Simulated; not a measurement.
**VI3 monolayer in a perpendicular field**

What dipole does a perpendicular field induce in the VI3 monolayer, and does the gap follow? A positive field points along +c.

Program: an electronic-structure code. Level of theory: plane-wave DFT, PBE-D3(BJ), built-in PAW. Results are calculated unless marked as measured.

### 1. The structure

The cell holds 8 atoms: 6 I and 2 V. Cell: a = 7.232 Å, b = 7.232 Å, c = 37.598 Å, α = 90.0°, β = 90.0°, γ = 120.0°. Vacuum lies along c.

### 2. Relaxing the slab

The starting cell is a guess, so the in-plane lattice and the atoms are relaxed first, with the slab cut off from its images along the normal.

input.yaml

```yaml
crystal:
  lattice:
    - [7.23225, 0.0, 0.0]
    - [-3.616125, 6.2633122265, 0.0]
    - [0.0, 0.0, 37.5979060012]
  atoms:
    - { symbol: I, position: [0.64, 0.0, 0.4561424245] }
    - { symbol: I, position: [0.0, 0.64, 0.4561424245] }
    - { symbol: I, position: [0.36, 0.36, 0.4561424245] }
    - { symbol: V, position: [0.3333333333, 0.6666666667, 0.5], spin: 1.0 }
    - { symbol: V, position: [0.6666666667, 0.3333333333, 0.5], spin: 1.0 }
    - { symbol: I, position: [0.36, 0.0, 0.5438575755] }
    - { symbol: I, position: [0.0, 0.36, 0.5438575755] }
    - { symbol: I, position: [0.64, 0.64, 0.5438575755] }
  periodic: [true, true, false]
magnetization:
  spin_polarized: true
kpoints:
  mp_grid: { grid: [6, 6, 1] }
hamiltonian:
  xc: pbe
  dispersion: d3bj
scf:
  occupations: { method: fermi_dirac, width: 0.05 }
  convergence: { dr2_threshold: 1.0e-09 }
relax:
  f_tol: 0.004
  max_steps: 90
  cell: {}
output:
  write_potential: true
  write_density: true
  volumetric_format: npy
```

Run with:

```bash
$ dft run input.yaml --threads 4 --pin off --max-ram 6144MiB --backend cpu --events-out ev --progress --plain --runs-dir out
```

Numbers of over 12 decimals in the logs are rounded to 6 here.

What it wrote:

```text
Warning: relax.cell: scf.convergence.dr2_threshold = 1e-9 eV is looser than the 4.52400909613e-10 eV advised for a relaxation that steers and ends on the stress (1e-10 eV for each atom of the cell: 8, times the square of relax.cell.stress_2d_tol = 0.05 N/m over 13.3 Å (the atoms' height at the walk's start and 5 Å past either face), 3.760e-2 GPa, over a crystal's default 0.05). What an SCF threshold leaves in a stress goes as its square root, and in the free energy as the threshold itself, and one threshold admits the most on a small cell: [figures from the program's tests cut] Set scf.convergence.dr2_threshold to 4.52400909613e-10 eV or tighter. [rest of the remark cut]
Engine: dft, x86_64-unknown-linux-gnu
Pseudopotentials: kind: paw
Pseudopotential: I, paw, valence charge 17, recommended cutoff 420 eV (normal), I.paw
Pseudopotential: V, paw, valence charge 13, recommended cutoff 420 eV (normal), V.paw
Functional definition: PBE
  parameter kappa = 0.804
  parameter beta = 0.066725
  exchange = pbe_x(kappa = kappa, mu = beta*pi^2/3)
  correlation = pbe_c(beta = beta)
Crystal: 8 atoms, lattice volume = 1703.104 Å³
Basis set: ecut = 420 eV, 33185 PW (Γ), exchange–correlation on 100×100×512 points (8 copies of the dense FFT grid, shifted against one another)
Bands: 78, of which v1, the nominal top of the filled ones, is band 64 counted from 1 (63 counted from 0)
Symmetry: 12 space group operations
Space group: P-31m (ITA 162), of the structure as read, at distance tolerance 1.2e-4 Å
Magnetic group: BNS 162.73 (UNI 1303), of the structure as read, at distance tolerance 1.2e-4 Å
k-points: 7 of 36
Non-local potential: I, projectors of the file, l = 0: 2, l = 1: 2, l = 2: 2, l = 3: 2
Non-local potential: V, projectors of the file, l = 0: 3, l = 1: 2, l = 2: 3, l = 3: 1
PAW form: soft (Blöchl's): semilocal exchange-correlation on the pseudo side does not see the compensation charge
PAW one-centre angular grid: I, 590 points (default); XC on 64 Gauss nodes
PAW one-centre angular grid: V, 590 points (default); XC on 64 Gauss nodes
Initial density: superposition of atomic densities (neutral atoms: chi_scale 0, normalization atom)
Starting moments: Σ|m| = 2 μB on 2 of 8 sites
Initial wavefunctions: pseudopotential atomic-orbital guess
Functional: x = pbe(κ = 0.804, μ = 0.219515), c = pbe(β = 0.066725)
iter 1 solved again at ethr=6.80e-4 eV; its pass at ethr=3.10e-3 eV (dr2=8.70e-1 eV) is discarded
SCF iter   1: F=—  HF=-50906.731114 eV  |F-HF|=—  |Δ(HF+E_count)|=         —  Δρ=7.39e-3 (↑6.12e-3 ↓7.39e-3)  dr2=8.96e-1  dr2_m=5.11e-1  M=3.304 μB ∫|m|=3.311 μB  β_m=0.30  ethr=6.80e-4  ⟨swp⟩=3.9  Hψ=7590  notcnv=0
Mixer restart at iter 1: flushing history
preconditioner: auto → LDOS  [metal: Δε(μ)=0.028 eV  Ē_g=7.598 eV  σ=0.050 eV  W_gap=0.14  n_scr=152 (ndim 8)  ℏωp=6.5 eV  f_vac=0.801  D(μ)=17.63/eV (n_scr^D=82)]
spin=Collinear: LDOS preconditioning applied to the charge; magnetization (m = ρ↑ − ρ↓) channel mixes plain (no charge-response kernel on spin).
SCF iter   2: F=—  HF=-50906.871346 eV  |F-HF|=—  |Δ(HF+E_count)|=   1.40e-1  Δρ=7.66e-3 (↑6.18e-3 ↓7.66e-3)  dr2=3.76e-1  dr2_m=6.57e-1  M=3.890 μB ∫|m|=3.899 μB  β_m=0.65  ethr=6.80e-4  ⟨swp⟩=4.4  Hψ=2015  notcnv=0  defer=5
SCF iter   3: F=—  HF=-50907.533082 eV  |F-HF|=—  |Δ(HF+E_count)|=   6.62e-1  Δρ=3.88e-3 (↑2.98e-3 ↓3.88e-3)  dr2=5.53e-2  dr2_m=1.74e-1  M=4.000 μB ∫|m|=4.237 μB  β_m=0.82  ethr=2.94e-4  ⟨swp⟩=6.1  Hψ=2301  notcnv=0  defer=13
SCF iter   4: F=—  HF=-50907.848724 eV  |F-HF|=—  |Δ(HF+E_count)|=         —  Δρ=3.19e-3 (↑3.19e-3 ↓2.60e-3)  dr2=1.85e-2  dr2_m=1.28e-1  M=4.000 μB ∫|m|=5.181 μB  β_m=0.82  ethr=4.32e-5  ⟨swp⟩=3.1  Hψ=2473  notcnv=0  defer=64
SCF iter   5: F=—  HF=-50907.840236 eV  |F-HF|=—  |Δ(HF+E_count)|=         —  Δρ=1.44e-3 (↑1.44e-3 ↓1.24e-3)  dr2=4.71e-3  dr2_m=2.73e-2  M=4.000 μB ∫|m|=5.358 μB  β_m=0.82  ethr=1.45e-5  ⟨swp⟩=3.9  Hψ=2584  notcnv=0  defer=66
SCF iter   6: F=—  HF=-50907.837849 eV  |F-HF|=—  |Δ(HF+E_count)|=   2.39e-3  Δρ=6.45e-4 (↑6.45e-4 ↓5.76e-4)  dr2=1.49e-3  dr2_m=5.63e-3  M=4.000 μB ∫|m|=5.403 μB  β_m=0.91  ethr=3.68e-6  ⟨swp⟩=2.8  Hψ=1822  notcnv=0  defer=66
SCF iter   7: F=—  HF=-50907.837596 eV  |F-HF|=—  |Δ(HF+E_count)|=   2.53e-4  Δρ=2.01e-4 (↑2.01e-4 ↓1.97e-4)  dr2=1.44e-4  dr2_m=6.01e-4  M=4.000 μB ∫|m|=5.415 μB  β_m=0.96  ethr=1.16e-6  ⟨swp⟩=3.2  Hψ=2413  notcnv=0  defer=66
SCF iter   8: F=—  HF=-50907.837640 eV  |F-HF|=—  |Δ(HF+E_count)|=   4.40e-5  Δρ=6.14e-5 (↑6.14e-5 ↓5.25e-5)  dr2=1.14e-4  dr2_m=3.11e-5  M=4.000 μB ∫|m|=5.414 μB  β_m=0.84  ethr=1.12e-7  ⟨swp⟩=3.0  Hψ=2302  notcnv=0  defer=66
SCF iter   9: F=—  HF=-50907.837628 eV  |F-HF|=—  |Δ(HF+E_count)|=   1.19e-5  Δρ=7.67e-6 (↑7.67e-6 ↓6.93e-6)  dr2=1.02e-6  dr2_m=5.61e-7  M=4.000 μB ∫|m|=5.411 μB  β_m=0.81  ethr=8.88e-8  ⟨swp⟩=2.9  Hψ=2129  notcnv=0  defer=66
SCF iter  10: F=—  HF=-50907.837631 eV  |F-HF|=—  |Δ(HF+E_count)|=   2.77e-6  Δρ=2.64e-6 (↑2.64e-6 ↓2.64e-6)  dr2=1.72e-7  dr2_m=7.57e-8  M=4.000 μB ∫|m|=5.409 μB  β_m=0.80  ethr=7.97e-10  ⟨swp⟩=3.7  Hψ=2571  notcnv=0  defer=66
SCF iter  11: F=—  HF=-50907.837631 eV  |F-HF|=—  |Δ(HF+E_count)|=   4.08e-7  Δρ=3.23e-6 (↑3.02e-6 ↓3.23e-6)  dr2=1.40e-8  dr2_m=1.52e-7  M=4.000 μB ∫|m|=5.409 μB  β_m=0.78  ethr=1.34e-10  ⟨swp⟩=3.0  Hψ=2271  notcnv=0  defer=66
SCF iter  12: F=—  HF=-50907.837631 eV  |F-HF|=—  |Δ(HF+E_count)|=   7.73e-8  Δρ=3.38e-7 (↑3.38e-7 ↓2.05e-7)  dr2=1.42e-9  dr2_m=7.29e-10  M=4.000 μB ∫|m|=5.409 μB  β_m=0.89  ethr=1.09e-11  ⟨swp⟩=3.1  Hψ=2376  notcnv=0  defer=66
SCF iter  13: F=—  HF=-50907.837631 eV  |F-HF|=—  |Δ(HF+E_count)|=   1.81e-8  Δρ=1.10e-7 (↑1.10e-7 ↓3.51e-8)  dr2=2.42e-10  dr2_m=5.20e-11  M=4.000 μB ∫|m|=5.409 μB  β_m=0.90  ethr=1.11e-12  ⟨swp⟩=3.0  Hψ=2298  notcnv=0  defer=66
SCF iter  14: F=-50907.837631 eV  HF=-50907.837631 eV  |F-HF|=1.21e-9  |Δ(HF+E_count)|=  9.60e-10  Δρ=7.26e-8 (↑7.26e-8 ↓1.54e-8)  dr2=5.09e-11  dr2_m=1.95e-11  M=4.000 μB ∫|m|=5.409 μB  ethr=1.00e-12  ⟨swp⟩=7.4  Hψ=5744  notcnv=0
SCF 1 converged in 14 iterations: F = -50907.837631 eV  dr2 = 5.09e-11
  greatest PAW one-centre occupation: 0.999 electrons in one spin orbital (limit 2), on the V atom at site 4 (counted from 0), in its partial waves of l = 0
relax step   1: F+E_penalty+E_count = -50907.83763124 eV  Δ(F+E_penalty+E_count) = +0.000e0 eV  max|allowed force component| = 5.760e-1 eV/Å  Δτ_max = 0.0000 Å  P = -2.322 N/m  Ω = 1703.104 Å³  fix = [c, alpha, beta]  reactions: c +0.000 N/m  (14 SCF iters, accepted)
Crystal: 8 atoms, lattice volume = 1659.544 Å³
[...]
SCF iter   2: F=—  HF=-50908.234070 eV  |F-HF|=—  |Δ(HF+E_count)|=   1.61e-6  Δρ=1.40e-5 (↑1.40e-5 ↓9.78e-6)  dr2=6.59e-6  dr2_m=1.83e-7  M=4.000 μB ∫|m|=5.031 μB  β_m=0.53  ethr=8.75e-9  ⟨swp⟩=2.9  Hψ=2370  notcnv=0
SCF iter   3: F=—  HF=-50908.234069 eV  |F-HF|=—  |Δ(HF+E_count)|=   1.26e-6  Δρ=4.79e-6 (↑3.12e-6 ↓4.79e-6)  dr2=6.71e-7  dr2_m=4.54e-8  M=4.000 μB ∫|m|=5.031 μB  β_m=0.61  ethr=5.15e-9  ⟨swp⟩=2.1  Hψ=1292  notcnv=0
SCF iter   4: F=—  HF=-50908.234071 eV  |F-HF|=—  |Δ(HF+E_count)|=   2.20e-6  Δρ=1.86e-6 (↑1.18e-6 ↓1.86e-6)  dr2=3.80e-8  dr2_m=2.18e-8  M=4.000 μB ∫|m|=5.032 μB  β_m=0.78  ethr=5.25e-10  ⟨swp⟩=2.6  Hψ=1652  notcnv=0
SCF iter   5: F=—  HF=-50908.234072 eV  |F-HF|=—  |Δ(HF+E_count)|=   9.43e-7  Δρ=1.01e-6 (↑1.01e-6 ↓4.79e-7)  dr2=3.03e-8  dr2_m=2.52e-9  M=4.000 μB ∫|m|=5.032 μB  β_m=0.63  ethr=2.97e-11  ⟨swp⟩=3.7  Hψ=2502  notcnv=0
SCF iter   6: F=—  HF=-50908.234072 eV  |F-HF|=—  |Δ(HF+E_count)|=   2.86e-8  Δρ=3.00e-7 (↑3.00e-7 ↓9.42e-8)  dr2=1.94e-9  dr2_m=2.35e-10  M=4.000 μB ∫|m|=5.032 μB  β_m=0.51  ethr=2.36e-11  ⟨swp⟩=2.9  Hψ=2165  notcnv=0
iter 7 met the thresholds in force, and the SCF goes on: an eigenvalue changes by 1.55 meV, over its tolerance of 0.05 meV (output.eigenvalues, Limitations)
SCF iter   7: F=-50908.234072 eV  HF=-50908.234072 eV  |F-HF|=1.67e-8  |Δ(HF+E_count)|=   2.24e-8  Δρ=9.89e-8 (↑9.89e-8 ↓5.40e-8)  dr2=1.20e-10  dr2_m=3.71e-11  M=4.000 μB ∫|m|=5.032 μB  β_m=0.63  ethr=1.00e-12  ⟨swp⟩=16.4  Hψ=8103  notcnv=0
iter 8 met the thresholds in force, and the SCF goes on: an eigenvalue changes by 1.14 meV, over its tolerance of 0.05 meV (output.eigenvalues, Limitations)
SCF iter   8: F=-50908.234072 eV  HF=-50908.234072 eV  |F-HF|=9.97e-10  |Δ(HF+E_count)|=   1.56e-8  Δρ=8.20e-8 (↑8.20e-8 ↓2.31e-8)  dr2=1.48e-10  dr2_m=1.79e-11  M=4.000 μB ∫|m|=5.032 μB  β_m=1.00  ethr=1.00e-12  ⟨swp⟩=8.9  Hψ=5716  notcnv=0
Mixer restart at iter 8: flushing history
SCF iter   9: F=-50908.234072 eV  HF=-50908.234072 eV  |F-HF|=1.24e-10  |Δ(HF+E_count)|=  7.13e-10  Δρ=5.42e-8 (↑5.42e-8 ↓1.68e-8)  dr2=7.48e-11  dr2_m=6.01e-12  M=4.000 μB ∫|m|=5.032 μB  β_m=1.00  ethr=1.00e-12  ⟨swp⟩=7.7  Hψ=5659  notcnv=0  κ⁻¹=1.0e0(r=1)
SCF iter  10: F=-50908.234072 eV  HF=-50908.234072 eV  |F-HF|=2.91e-11  |Δ(HF+E_count)|=  7.28e-12  Δρ=2.15e-8 (↑2.15e-8 ↓3.99e-9)  dr2=5.39e-12  dr2_m=1.82e-12  M=4.000 μB ∫|m|=5.032 μB  ethr=1.00e-12  ⟨swp⟩=6.6  Hψ=5330  notcnv=0
SCF 8 converged in 10 iterations: F = -50908.234072 eV  dr2 = 5.39e-12
relax step   8: F+E_penalty+E_count = -50908.23407186 eV  Δ(F+E_penalty+E_count) = +3.776e-3 eV  max|allowed force component| = 1.498e-4 eV/Å  Δτ_max = 0.0000 Å  P = -0.002 N/m  Ω = 1540.058 Å³  fix = [c, alpha, beta]  reactions: c -0.000 N/m  stress off target by 2.34e-3 N/m on what of the cell is left free  SCF on the basis re-selected at this cell (its energy is not comparable with the rows above)  (10 SCF iters)
basis re-selected at this cell: Δ(F+E_penalty+E_count) = +3.776e-3 eV, ΔP = +0.000 N/m vs the last step (what re-selecting the basis moved, of the pressure what is left beyond the Pulay correction that the steps carried, after the strain that the cell walked since its last selection, with what the two solves' SCF thresholds leave and, on support functions, any second-order correction that the steps lacked; it is no measure of the basis error at this ecutwfc). The dense FFT grid was sized anew with the basis: this SCF ran on 48×48×256 points, the steps before it on 50×50×256, so part of this shift can come from that change (see relax.cell in the input reference). [rest of the remark cut]
WARN: The output density's exchange-correlation potential varies sharply where the density is thin. Do not read a vacuum level from v_tot or v_xc, or from such a field of the output density. On a cell that repeats whose density bears no net charge and no dipole along the vacuum's axis use v_es (v_loc + v_h of the components); under efield.dipole_correction with no amplitude use v_es + v_field, which holds any externa [...]
SCF converged after 10 iterations
an eigenvalue changed by more than its tolerance at an iteration that met the thresholds in force, so the SCF went on 2 times, its first undamped step at iteration 8: the last check found none over its tolerance
Magnetization: 4.0000 μB (66.0000 up, 62.0000 down)
Absolute magnetization: 5.0377 μB (∫|ρ↑−ρ↓|, with the PAW one-centre terms)
Spin contamination: 0.1837 ħ² per cell (⟨S²⟩ above its minimum at these occupations)
Per-site moments (μB) at R_I (Å): [(-0.057971, 1.130599), (-0.057971, 1.130599), (-0.057971, 1.130599), (1.958106, 1.130599), (1.958106, 1.130599), (-0.057971, 1.130599), (-0.057971, 1.130599), (-0.057971, 1.130599)]
Free energy (F): -50908.234072 eV
Harris-Foulkes:  -50908.234072 eV  (|F-HF|=2.91e-11)
Internal energy: -50908.156394 eV  (E = F + TS)
E sigma→0 (E₀):  -50908.195233 eV
Entropy (-TS):   -0.077678 eV (-9.710 meV/atom)
Fermi energy:    -5.244196 eV
--- Per-component energies (eV) ---
  E_band       = -4312.872512
  E_kinetic    = 1799.028912
  E_local      = -292175.752292  (includes V_loc(G=0)·N_el)
  E_nonlocal   = -628.925439
  E_hartree    = 145344.169091
  E_xc         = -1024.695185
  E_vxc        = -1096.033051  (∫ρ·V_xc dr)
  E_paw        = -31126.694644  (= ΣΔE_a)
  E_vpaw       = -2899.529608  (= ΣTr[D̂ρ^β])
  E_aug_tail   = 0.000447  (compensation charges beyond the density's cutoff)
  E_ewald      = 126906.749334
  E_disp       = -2.036618  (pairwise vdW)
  E_smearing   = -0.077678  (= −TS)
  E_closure    = -0.000000  (closes the sum)
  Σ components = -50908.234072   (vs F -50908.234072, Δ=0.00e0)
--- Forces (eV/Å), atoms counted from 1 ---
  atom   1  I     -0.00014985     0.00000000     0.00008994
  atom   2  I      0.00007492    -0.00012977     0.00008994
  atom   3  I      0.00007492     0.00012977     0.00008994
  atom   4  V      0.00000000     0.00000000     0.00000000
  atom   5  V      0.00000000    -0.00000000     0.00000000
  atom   6  I      0.00014985     0.00000000    -0.00008994
  atom   7  I     -0.00007492     0.00012977    -0.00008994
  atom   8  I     -0.00007492    -0.00012977    -0.00008994
  max |Σ_I F_I| component: 9.41e-18 eV/Å
--- 2D stress c σ (N/m, compression-positive) ---
       -0.002338       0.000000      -0.000000
       -0.000000      -0.002338       0.000000
       -0.000000       0.000000      -0.000000
  P = ½ c Tr σ = -0.0023 N/m
--- Band table (eV; the first three rows and the last of 14) ---
  k-point 0 ↑: bands = [... 60 lower, -5.8970, -5.8970, -5.6727, -5.4545, -5.4518, -5.4518, -5.1939, -5.1939, ... 10 higher]
  k-point 1 ↑: bands = [... 60 lower, -6.3993, -6.0566, -5.6417, -5.4575, -5.3874, -5.3127, -5.2096, -5.1455, ... 10 higher]
  k-point 2 ↑: bands = [... 60 lower, -6.4379, -6.1748, -5.6899, -5.4689, -5.3963, -5.2960, -5.1800, -5.0735, ... 10 higher]
  k-point 6 ↓: bands = [... 60 lower, -6.3999, -6.3999, -3.7715, -3.7715, -3.6530, -3.4683, -3.2091, -3.2091, ... 10 higher]
  the weakly bound empty levels are not read free of the cell's end (no_gap_told)
--- Relaxed structure (7 steps of the walk, 7 accepted, 1 SCFs on fresh bases) ---
  F+E_penalty+E_count = -50908.23407186 eV   max|allowed force component| = 1.498e-4 eV/Å   (the final SCF, on the basis selected at the relaxed cell)
  cell:  # Å, volume = 1540.0582 Å³
    - [6.877355, 0, 0]
    - [-3.438677, 5.955964, 0]
    - [0, 0, 37.5979060012]
  atoms:
    - { symbol: I, position: [0.648568, 0, 0.457722] }
    - { symbol: I, position: [-5.551115123125783e-17, 0.648568, 0.457722] }
    - { symbol: I, position: [0.351432, 0.351432, 0.457722] }
    - { symbol: V, position: [0.333333, 0.666667, 0.500000] }
    - { symbol: V, position: [0.666667, 0.333333, 0.500000] }
    - { symbol: I, position: [0.351432, 0, 0.542278] }
    - { symbol: I, position: [-5.551115123125783e-17, 0.351432, 0.542278] }
    - { symbol: I, position: [0.648568, 0.648568, 0.542278] }
```

Wall time 3.4 min (4 threads of Intel Xeon Platinum 8488C (Sapphire Rapids), shared host); peak memory 4 GiB; 13 min of CPU time.

Relaxation path:

```tsv
step	energy less that of the first step (eV)	largest force component (eV/Å)	volume (Å³)
1	0.0000	0.5760	1703.10
2	-0.2496	0.3845	1659.54
3	-0.3553	0.0250	1626.12
4	-0.3772	0.0410	1594.21
5	-0.3989	0.0324	1541.38
6	-0.4000	0.0135	1540.86
7	-0.4002	0.0003	1540.06
8*	-0.3964	0.0001	1540.06
```

Relaxation steps marked * repeat the geometry before them on a plane-wave basis chosen anew for their cell, so energy and pressure can jump there.

The run keeps the 12 symmetry operations that it works with, so distortions that break them were not tested.

```tsv
cell as run	before	after	change
a (Å)	7.232	6.877	-4.9 %
b (Å)	7.232	6.877	-4.9 %
```

The atoms that moved most (Å, along periodic axes as changes of fractional coordinates times the final cell, across vacuum about the mean position):

```tsv
atom	dx	dy	dz	length
I7	0.029	-0.051	-0.059	0.084
I8	0.029	0.051	-0.059	0.084
I6	-0.059	0.000	-0.059	0.084
I1	0.059	0.000	0.059	0.084
I3	-0.029	-0.051	0.059	0.084
I2	-0.029	0.051	0.059	0.084
```

This step gave:

```
energy at zero smearing : -50908.1952 eV
total moment            : 4.000 μB
site moments            : -0.05797, -0.05797, -0.05797, 1.958, 1.958, -0.05797, -0.05797, -0.05797 μB
```

Site moment by atom:

```tsv
atom	site moment (μB)
I1	-0.06
I2	-0.06
I3	-0.06
V4	1.96
V5	1.96
I6	-0.06
I7	-0.06
I8	-0.06
```

The lattice constant a goes from 7.232 to 6.877 Å.

(Part 1 of 2 ends here.)

[Logs are printed without paths, hosts, clocks, repeated set-up lines and the standing remarks that a program may print on its own settings, such as how far it seeks lower states.]

[Hosts, paths, dates, database ids (printed as entryN), source tags and the programs' standing remarks are cut or masked in the printed files.]

[Maps of the electrostatic potential energy from the program leave out the sawtooth potential of an applied field or a dipole correction, so their vacuum need not be flat; planar profiles and work functions include it.]
